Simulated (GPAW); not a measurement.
**Near-edge structure at the F K edge of Ba2NF (R-3m)**

What does one-electron theory with a core hole give for the F K edge of Ba2NF (R-3m)?

Program: GPAW 26.7.0. Level of theory: X-ray absorption from dipole matrix elements to empty bands, plane-wave PAW LDA. Results are calculated unless marked as measured.

### 1. Starting point

The structure is trigonal, space group R-3m (No. 166). Conventional cell: a = 4.022 Å, b = 4.022 Å, c = 20.025 Å, α = 90.00°, β = 90.00°, γ = 120.00°. Nearest to Ba lie 3 N at 2.77 Å and 3 F at 2.95 Å. F has 6 Ba at 2.95 Å nearest. Nearest to N lie 6 Ba at 2.77 Å. Farther neighbours and most contacts between anions are not listed.

Coordinates:

```xyz
4
Lattice="2.0108 1.1609 6.6751 -2.0108 1.1609 6.6751 0.0000 -2.3219 6.6751" Properties=species:S:1:pos:R:3 pbc="T T T"
Ba    0.0000    0.0000    4.8533
Ba    0.0000    0.0000   15.1720
F     0.0000    0.0000    0.0000
N     0.0000    0.0000   10.0127
```

### 2. The field without a hole

A plain self-consistent run shows whether there is a gap, which decides the set-up of the core-hole run.

Contents of scf.py:

```python
import numpy as np
from ase import Atoms
from ase.parallel import parprint, paropen
from gpaw import GPAW, PW, FermiDirac, Mixer, MixerDif, setup_paths
from gpaw.test import gen
setup_paths.insert(0, '.')
gen('F', name='nch1s', xcname='LDA', corehole=(1, 0, 0), write_xml=True)
from gpaw.mpi import world
world.barrier()

atoms = Atoms('Ba2FN',
    cell=[[2.01082242, 1.16094887, 6.67510314],
     [-2.01082242, 1.16094887, 6.67510314],
     [0, -2.32189774, 6.67510314]],
    scaled_positions=[[0.24235998, 0.24235998, 0.24235998],
     [0.75764002, 0.75764002, 0.75764002],
     [0, 0, 0],
     [0.5, 0.5, 0.5]],
    pbc=True)
atoms.calc = calc = GPAW(legacy_gpaw=True, mode=PW(500, force_complex_dtype=True), xc='LDA', setups={2: 'nch1s'},
    kpts={'size': (7, 7, 7), 'gamma': True}, occupations=FermiDirac(0.05),
    charge=0, mixer=Mixer(0.1, 5, 50), maxiter=150,
    convergence={'density': 0.0001, 'eigenstates': 1e-6}, txt='scf.txt')
energy = atoms.get_potential_energy() + calc.get_reference_energy()
ef = calc.get_fermi_level()
out = dict(energy=energy, fermi=ef, forces=atoms.get_forces().tolist())
parprint(f'all-electron energy {energy:.4f} eV, Fermi level {ef:.4f} eV')
ev = np.array([[calc.get_eigenvalues(k, s) for k in range(len(calc.get_ibz_k_points()))] for s in range(calc.get_number_of_spins())])
out['homo'], out['lumo'], out['counts'] = ev[ev < ef].max(), ev[ev > ef].min(), sorted(set((ev < ef).sum((0, 2)).tolist()))
out['filled'] = (ev[:, 0] < ef).sum(1).tolist()
import json
with paropen('out.json', 'w') as f:
    json.dump(out, f)
```

On the command line:

```console
$ OMP_NUM_THREADS=1 mpirun -n 4 gpaw python scf.py
```

Numbers of over 12 decimals in the logs are rounded to 6 here.

The program printed:

```text
Input parameters:
  convergence: {density: 0.0001,
                eigenstates: 1e-06}
  kpts: {gamma: True,
         size: (7, 7, 7)}
  maxiter: 150
  mixer: {backend: pulay,
          beta: 0.1,
          method: separate,
          nmaxold: 5,
          weight: 50}
  mode: {ecut: 500.0,
         force_complex_dtype: True,
         name: pw}
  occupations: {fixmagmom: False,
                name: fermi-dirac,
                width: 0.05}
  setups: {2: nch1s}

Initialize ...

[... PAW data sets ...]

Reference energy: -446385.380337  # eV

Spin-paired calculation

[... convergence settings ...]
Symmetries present (total): 4
  [... symmetry matrices ...]

343 k-points: 7 x 7 x 7 Monkhorst-Pack grid
100 k-points in the irreducible part of the Brillouin zone
       k-points in crystal coordinates                weights
   0:     0.00000000    0.00000000    0.00000000          1/343
   1:     0.00000000    0.00000000    0.14285714          2/343
   2:     0.00000000    0.00000000    0.28571429          2/343
   3:     0.00000000    0.00000000    0.42857143          2/343
   4:     0.14285714   -0.14285714    0.00000000          2/343
   5:     0.14285714   -0.14285714    0.14285714          4/343
   6:     0.14285714   -0.14285714    0.28571429          4/343
   7:     0.14285714   -0.14285714    0.42857143          4/343
   8:     0.14285714    0.00000000   -0.42857143          4/343
   9:     0.14285714    0.00000000   -0.28571429          4/343
          ...
  99:     0.42857143    0.42857143    0.42857143          2/343

Wave functions: Plane wave expansion
  Cutoff energy: 500.000 eV
  Number of coefficients (min, max): 2359, 2407
  Pulay-stress correction: 0.000000 eV/Ang^3 (de/decut=0.000000)
  Using FFTW library
  Wavefunction extrapolation:
    Improved wavefunction reuse through dual PAW basis

Occupation numbers: Fermi-Dirac:
  width: 0.0500  # eV

Eigensolver
   Davidson(niter=2)

Densities:
  Coarse grid: 40*40*40 grid
  Fine grid: 80*80*80 grid
  Total Charge: 0.000000

Density mixing:
  Method: separate
  Backend: pulay
  Linear mixing parameter: 0.1
  old densities: 5
  Width of damping distribution: 1.1
  Damping of long wavelength oscillations: 50

[... Hamiltonian set-up ...]
Number of atoms: 4
Number of atomic orbitals: 18
Number of bands in calculation: 18
Number of valence electrons: 32
Bands to converge: occupied

... initialized

Initializing position-dependent things.

Density initialized from atomic densities
Creating initial wave functions:
  18 bands from LCAO basis set

       Ba

       N

       Ba

       F

Atomic positions and initial magnetic moments

Positions:
   0 Ba    -0.000000   -0.000000    4.853334    ( 0.0000,  0.0000,  0.0000)
   1 Ba    -0.000000   -0.000000   15.171976    ( 0.0000,  0.0000,  0.0000)
   2 F      0.000000    0.000000    0.000000    ( 0.0000,  0.0000,  0.0000)
   3 N      0.000000    0.000000   10.012655    ( 0.0000,  0.0000,  0.0000)

Unit cell:
           periodic     x           y           z      points  spacing
  1. axis:    yes    2.010822    1.160949    6.675103    40     0.0858
  2. axis:    yes   -2.010822    1.160949    6.675103    40     0.0858
  3. axis:    yes    0.000000   -2.321898    6.675103    40     0.0858

  Lengths:   7.067405   7.067405   7.067405
  Angles:   33.060392  33.060392  33.060392

Effective grid spacing dv^(1/3) = 0.1135

iter:   1   -26.270083
iter:   2   -23.718855   -0.60  -0.88
iter:   3   -22.539241   -0.44  -1.01
iter:   4   -22.655184   -1.27  -1.23
iter:   5   -22.476145   -2.32  -1.32
iter:   6   -22.830394   -0.62  -1.58
iter:   7   -22.385515   -1.50  -1.45
iter:   8   -22.405016   -1.25  -1.85
iter:   9   -22.359499   -2.34  -1.98
iter:  10   -22.370206   -2.08  -2.33
iter:  11   -22.359066c  -2.62  -2.29
iter:  12   -22.359146c  -3.76  -2.82
iter:  13   -22.359151c  -4.64  -3.20
iter:  14   -22.359101c  -5.70  -3.27
iter:  15   -22.359090c  -4.81  -3.49
iter:  16   -22.359079c  -6.52c -3.55
iter:  17   -22.359107c  -4.69  -3.65
iter:  18   -22.359090c  -6.91c -3.56
iter:  19   -22.359101c  -6.32c -3.63
iter:  20   -22.359080c  -5.76  -3.54
iter:  21   -22.359081c  -4.97  -3.77
iter:  22   -22.359080c  -5.16  -3.78
iter:  23   -22.359073c  -6.63c -3.89
iter:  24   -22.359072c  -6.07c -4.16c

Converged after 24 iterations.

Dipole moment: (-0.000000, -0.000000, -0.000000) |e|*Ang

Energy contributions relative to reference atoms: (reference = -446385.380337)

Kinetic:        +12.086975
Potential:       -7.249040
External:        +0.000000
XC:             -27.242731
Entropy (-ST):   -0.000008
Local:           +0.045727
SIC:             +0.000000
--------------------------
Free energy:    -22.359076
Extrapolated:   -22.359072

Showing only first 2 kpts
 Kpt  Band  Eigenvalues  Occupancy
  0    14      6.62301    2.00000
  0    15      6.62301    2.00000
  0    16      8.49171    0.00000
  0    17     11.01250    0.00000

  1    14      6.42804    2.00000
  1    15      6.68256    2.00000
  1    16      9.12552    0.00000
  1    17      9.91530    0.00000

Fermi level: 7.54351

Gap: 0.990 eV
Transition (v -> c):
  (s=0, k=72, n=15, [0.43, 0.00, -0.43]) -> (s=0, k=95, n=16, [0.43, 0.43, -0.14])
Direct/indirect transitions are different
Direct gap: 1.039 eV
Transition at: (s=0, k=95, n=15, [0.43, 0.43, -0.14])

Forces in eV/Ang:
  0 Ba    0.00000    0.00000   -0.10126
  1 Ba    0.00000   -0.00000    0.10126
  2 F     0.00000    0.00000    0.00000
  3 N     0.00000    0.00000    0.00000
Scalar-relativistic atomic LDA calculation for F (Fluorine, Z=9)
Core hole in 1s state (1s occupation: 2.0)
300 radial gridpoints.
|------------------------------------------------|
|------------------------------------------------|
[... the atom generator's iteration count ...]

Energy contributions:
-------------------------
Kinetic:      +98.924702
XC:            -9.628727
Potential:   -188.480882
-------------------------
Total:        -99.184907

state      eigenvalue         ekin         rmax
-----------------------------------------------
1s^2.0 :   -24.213779    36.855229        0.115
2s^2.0 :    -1.089490     4.159703        0.767
2p^5.0 :    -0.415007     3.378968        0.703
-----------------------------------------------
(units: Bohr and Hartree)

Generating PAW setup
Kinetic energy of the core from tauc = 73.784289
Cutoffs:
rc(s)=1.200
rc(p)=1.200
rc(d)=1.200
rc(vbar)=1.080
rc(comp)=1.200
rc(nct)=1.200

Kinetic energy of the core states: 73.710458
Charge: 0.0
Core electrons: 2.0
Valence electrons: 7.0
Pseudo-core charge: 0.000387
Shape function alpha=6.944
Pseudo-electron charge 6.013308
state    eigenvalue         norm
--------------------------------
2s(2) :    -1.089490     1.062936
*s    :    -0.089490
2p(5) :    -0.415007     0.777410
*p    :     0.584993
*d    :     0.000000
--------------------------------

Diagonalizing with gridspacing h=0.050

state   all-electron     PAW
-------------------------------
2s:      -1.089490    -1.091166
2p:      -0.415007    -0.417133
*d:                    0.051257
*f:                    0.077758
-------------------------------
all-electron energy -446407.7394 eV, Fermi level 7.5435 eV
```

It took 77 s on 4 MPI ranks of Intel Xeon Platinum 8375C at 2.90GHz (Ice Lake), shared host; peak memory 0.27 GiB; 5.1 min of CPU time.

The mesh shows a gap of 0.99 eV, so the hole is first treated in a charged cell, without the excited electron.

### 3. Spectrum without a core hole, F atom 3

This cheap baseline ignores the attraction of the hole: it shows the absorber's empty states as they are in the ground state. The data set with a hole of occupation 0 only carries the core orbital.

The absorber has 6 Ba at 2.95 Å (octahedral, site symmetry -3m).

Contents of xas.py:

```python
import numpy as np
from ase import Atoms
from ase.parallel import parprint, paropen
from gpaw import GPAW, PW, FermiDirac, Mixer, MixerDif, setup_paths
from gpaw.test import gen
setup_paths.insert(0, '.')
gen('F', name='nch1s', xcname='LDA', corehole=(1, 0, 0), write_xml=True)
from gpaw.mpi import world
world.barrier()

atoms = Atoms('Ba2FN',
    cell=[[2.01082242, 1.16094887, 6.67510314],
     [-2.01082242, 1.16094887, 6.67510314],
     [0, -2.32189774, 6.67510314]],
    scaled_positions=[[0.24235998, 0.24235998, 0.24235998],
     [0.75764002, 0.75764002, 0.75764002],
     [0, 0, 0],
     [0.5, 0.5, 0.5]],
    pbc=True)
atoms.calc = calc = GPAW(legacy_gpaw=True, mode=PW(500, force_complex_dtype=True), xc='LDA', setups={2: 'nch1s'},
    kpts={'size': (7, 7, 7), 'gamma': True}, occupations=FermiDirac(0.02),
    charge=0, mixer=Mixer(0.1, 5, 50), maxiter=150,
    convergence={'density': 0.0001, 'eigenstates': 1e-6}, txt='scf.txt')
energy = atoms.get_potential_energy() + calc.get_reference_energy()
ef = calc.get_fermi_level()
out = dict(energy=energy, fermi=ef, forces=atoms.get_forces().tolist())
parprint(f'all-electron energy {energy:.4f} eV, Fermi level {ef:.4f} eV')
ev = np.array([[calc.get_eigenvalues(k, s) for k in range(len(calc.get_ibz_k_points()))] for s in range(calc.get_number_of_spins())])
out['homo'], out['lumo'], out['counts'] = ev[ev < ef].max(), ev[ev > ef].min(), sorted(set((ev < ef).sum((0, 2)).tolist()))
out['filled'] = (ev[:, 0] < ef).sum(1).tolist()

from ase.units import Ha
from gpaw.xas import dipole_matrix_elements
nb = int(calc.get_number_of_electrons() / 2) + 59
top, nb = nb, nb + 8 + nb // 12
nscf = calc.fixed_density(kpts={'size': (4, 4, 4), 'gamma': True}, nbands=nb,
    convergence={'bands': top, 'eigenstates': 5e-3}, maxiter=60, txt='nscf.txt')
cell = atoms.cell.array
ops = [cell.T @ U.T @ np.linalg.inv(cell.T) for U in nscf.wfs.kd.symmetry.op_scc]
filled = [16]  # bands filled in the ground state, by spin
E = np.arange(-25, 34, 0.1)
fwhm = np.interp(E, [4, 25], [0.9, 3.5])
Y, X, zero, highest = 0, 0, 1e9, 1e9
for spin in range(nscf.get_number_of_spins()):
    wfs = nscf.wfs
    mine = wfs.bd.get_slice()  # this rank's bands
    A = dipole_matrix_elements(wfs.setups[2])
    eps = np.zeros((wfs.kd.nibzkpts, nb))
    d = np.zeros((3, A.shape[1], wfs.kd.nibzkpts, nb), complex)
    for kpt in wfs.kpt_u:
        if kpt.s == spin and 2 in kpt.P_ani:
            eps[kpt.k, mine] = kpt.eps_n * Ha
            d[:, :, kpt.k, mine] = (kpt.weight * wfs.nspins / 2) ** 0.5 * np.inner(A, kpt.P_ani[2])
    world.sum(eps)
    world.sum(d)
    T = np.einsum('amkn,bmkn->abkn', d, d.conj()).real
    T = sum(np.einsum('ai,ijkn,bj->abkn', R, T, R) for R in ops) / len(ops)
    empty = np.ones_like(eps, bool) & (np.arange(nb) >= filled[spin])
    zero, highest = min(zero, eps[empty].min()), min(highest, eps[:, top - 1].min())
    lines = [(eps, T, empty)] if spin == 0 else lines + [(eps, T, empty)]
for eps, T, empty in lines:
    f = np.einsum('aakn->akn', T).reshape(3, -1)
    x = eps.ravel() - zero
    w = np.interp(x, E, fwhm) / 2.35482
    g = np.exp(-0.5 * ((E[:, None] - x) / w) ** 2) / (w * (2 * np.pi) ** 0.5)
    Y = Y + (f * empty.ravel()) @ g.T
    X = X + (f * ~empty.ravel()) @ g.T
out.update(E=E.round(2).tolist(), xas=Y.tolist(), xes=X.tolist(), zero=zero, valid=highest - zero, nk=len(eps), nb=nb)
for i in range(0, len(E), 10):
    parprint(f'{E[i]:7.2f}', *(f'{v:10.3e}' for v in Y[:, i]))
import json
with paropen('out.json', 'w') as f:
    json.dump(out, f)
```

On the command line:

```console
$ OMP_NUM_THREADS=1 mpirun -n 4 gpaw python xas.py
```

The program printed:

```text
Input parameters:
  convergence: {density: 0.0001,
                eigenstates: 1e-06}
  kpts: {gamma: True,
         size: (7, 7, 7)}
  maxiter: 150
  mixer: {backend: pulay,
          beta: 0.1,
          method: separate,
          nmaxold: 5,
          weight: 50}
  mode: {ecut: 500.0,
         force_complex_dtype: True,
         name: pw}
  occupations: {fixmagmom: False,
                name: fermi-dirac,
[...]
*p    :     0.584993
*d    :     0.000000
--------------------------------

Diagonalizing with gridspacing h=0.050

state   all-electron     PAW
-------------------------------
2s:      -1.089490    -1.091166
2p:      -0.415007    -0.417133
*d:                    0.051257
*f:                    0.077758
-------------------------------
all-electron energy -446407.7394 eV, Fermi level 7.5667 eV
[...]
32.00  4.666e-05  4.666e-05  4.109e-05
  33.00  4.074e-05  4.074e-05  3.523e-05
[key lines of the parts left out:]
Converged after 21 iterations.
Dipole moment: (-0.000000, -0.000000, -0.000000) |e|*Ang
Free energy:    -22.359076
Fermi level: 7.56668
```

Elapsed: 86 s, on 4 MPI ranks; peak memory 0.34 GiB; 5.7 min of CPU time.

The F K spectrum, F atom 3, no core hole (energy from the lowest empty level; intensity scaled to a mean of 1 over the first 20 eV; polarised curves are means over the symmetry-equivalent atoms):

```tsv
E (eV)	isotropic	ε ⊥ c	ε ∥ c
-2.00	0.00	0.00	0.00
-1.25	0.00	0.00	0.00
-0.50	0.00	0.00	0.00
0.25	0.06	0.06	0.07
1.00	0.51	0.59	0.35
1.75	1.15	1.39	0.68
2.50	1.45	1.72	0.91
3.25	1.57	1.44	1.82
4.00	1.14	0.79	1.85
4.75	1.37	1.44	1.23
5.50	1.44	1.43	1.46
6.25	1.31	0.95	2.02
7.00	1.51	1.45	1.63
7.75	1.29	1.50	0.89
8.50	0.93	1.03	0.73
9.25	0.64	0.67	0.57
10.00	0.39	0.39	0.40
10.75	0.29	0.29	0.29
11.50	0.28	0.30	0.23
12.25	0.30	0.30	0.31
13.00	0.44	0.41	0.50
13.75	0.80	0.78	0.82
14.50	1.32	1.32	1.33
15.25	1.68	1.66	1.72
16.00	1.70	1.69	1.73
16.75	1.49	1.52	1.44
17.50	1.22	1.26	1.15
18.25	0.97	0.98	0.96
19.00	0.78	0.77	0.80
19.75	0.63	0.64	0.62
20.50	0.49	0.52	0.43
21.25	0.40	0.43	0.32
22.00	0.37	0.40	0.33
22.75	0.42	0.41	0.43
23.50	0.50	0.47	0.57
24.25	0.60	0.55	0.69
25.00	0.70	0.67	0.78
25.75	0.80	0.78	0.83
26.50	0.87	0.87	0.88
27.25	0.93	0.92	0.94
28.00	0.96	0.94	1.00
28.75	0.99	0.97	1.03
29.50	1.00	1.00	1.01
30.25	1.01	1.03	0.98
31.00	1.01	1.04	0.94
31.75	0.96	0.99	0.88
```

Main maxima below 24 eV (height): 2.9 eV (1.64), 5.2 eV (1.59), 6.9 eV (1.51) and 15.7 eV (1.73). A K edge sees empty p states on the absorber.

The same matrix elements for filled bands give the F K emission of F atom 3 (ground-state approximation; energy from the lowest empty level, largest value 1):

```tsv
E (eV)	emission
-24.00	0.00
-23.25	0.00
-22.50	0.00
-21.75	0.00
-21.00	0.00
-20.25	0.00
-19.50	0.00
-18.75	0.00
-18.00	0.00
-17.25	0.00
-16.50	0.00
-15.75	0.00
-15.00	0.00
-14.25	0.00
-13.50	0.00
-12.75	0.01
-12.00	0.00
-11.25	0.00
-10.50	0.00
-9.75	0.00
-9.00	0.00
-8.25	0.00
-7.50	0.00
-6.75	0.21
-6.00	1.00
-5.25	0.12
-4.50	0.00
-3.75	0.00
-3.00	0.00
-2.25	0.00
-1.50	0.01
-0.75	0.01
0.00	0.00
0.75	0.00
1.50	0.00
2.25	0.00
3.00	0.00
```

Emission maxima: -6.0 eV (1.00).

### 4. Supercell without a hole, the energy reference

The photon energy needs a difference of total energies, so the cell and mesh of the coming hole run are first run without a hole.

Edit scf.py of step 2 so:

```diff
@@ -10,13 +10,21 @@
 
-atoms = Atoms('Ba2FN',
-    cell=[[2.01082242, 1.16094887, 6.67510314],
-     [-2.01082242, 1.16094887, 6.67510314],
-     [0, -2.32189774, 6.67510314]],
-    scaled_positions=[[0.24235998, 0.24235998, 0.24235998],
-     [0.75764002, 0.75764002, 0.75764002],
+atoms = Atoms('Ba6F3N3',
+    cell=[[-6.03246727, -3.4828466, 0],
+     [6.03246727, -3.4828466, 0],
+     [2.01082242, 1.16094887, 6.67510314]],
+    scaled_positions=[[0.24235998, 0, 0.72707994],
+     [0.90902665, 0.33333333, 0.72707994],
+     [0.57569331, 0.66666667, 0.72707994],
+     [0.75764002, 0, 0.27292006],
+     [0.42430669, 0.33333333, 0.27292006],
+     [0.09097335, 0.66666667, 0.27292006],
      [0, 0, 0],
-     [0.5, 0.5, 0.5]],
+     [0.66666667, 0.33333333, 0],
+     [0.33333333, 0.66666667, 0],
+     [0.5, 0, 0.5],
+     [0.16666667, 0.33333333, 0.5],
+     [0.83333333, 0.66666667, 0.5]],
     pbc=True)
-atoms.calc = calc = GPAW(legacy_gpaw=True, mode=PW(500, force_complex_dtype=True), xc='LDA', setups={2: 'nch1s'},
-    kpts={'size': (7, 7, 7), 'gamma': True}, occupations=FermiDirac(0.05),
+atoms.calc = calc = GPAW(legacy_gpaw=True, mode=PW(500, force_complex_dtype=True), xc='LDA', setups={6: 'nch1s'},
+    kpts={'size': (2, 2, 2), 'gamma': True}, occupations=FermiDirac(0.02),
     charge=0, mixer=Mixer(0.1, 5, 50), maxiter=150,
```

On the command line:

```console
$ OMP_NUM_THREADS=1 mpirun -n 4 gpaw python scf.py
```

The program printed:

```text
Input parameters:
  convergence: {density: 0.0001,
                eigenstates: 1e-06}
  kpts: {gamma: True,
         size: (2, 2, 2)}
  maxiter: 150
  mixer: {backend: pulay,
          beta: 0.1,
          method: separate,
          nmaxold: 5,
          weight: 50}
  mode: {ecut: 500.0,
         force_complex_dtype: True,
         name: pw}
  occupations: {fixmagmom: False,
                name: fermi-dirac,
[...]
2s(2) :    -1.089490     1.062936
*s    :    -0.089490
2p(5) :    -0.415007     0.777410
*p    :     0.584993
*d    :     0.000000
--------------------------------

Diagonalizing with gridspacing h=0.050

state   all-electron     PAW
-------------------------------
2s:      -1.089490    -1.091166
2p:      -0.415007    -0.417133
*d:                    0.051257
*f:                    0.077758
-------------------------------
all-electron energy -1339223.1972 eV, Fermi level 7.4654 eV
[key lines of the parts left out:]
Converged after 21 iterations.
Dipole moment: (-0.000000, 0.000000, -0.000000) |e|*Ang
Free energy:    -67.056175
Fermi level: 7.46543
```

Elapsed: 28 s, on 4 MPI ranks; peak memory 0.3 GiB; 1.8 min of CPU time.

Reference energy: -1339223.197 eV with the cores included.

(Part 1 of 3 ends here.)

[Banner, clock and machine lines of the logs are left out without a mark of their own.]

[Logs are printed without paths, hosts, clocks, repeated set-up lines and the standing remarks that a program may print on its own settings, such as how far it seeks lower states.]

[Hosts, paths, dates, database ids (printed as entryN), source tags and the programs' standing remarks are cut or masked in the printed files.]

[Lists of maxima count a maximum above −3 eV only where it reaches 4 % of the highest in the window and stands out from its surroundings by 2 % of it (1.5 % where it reaches 55 %); shoulders and weaker maxima are passed over, and of the rest the first, up to two pre-edge ones and the few strongest are named.]
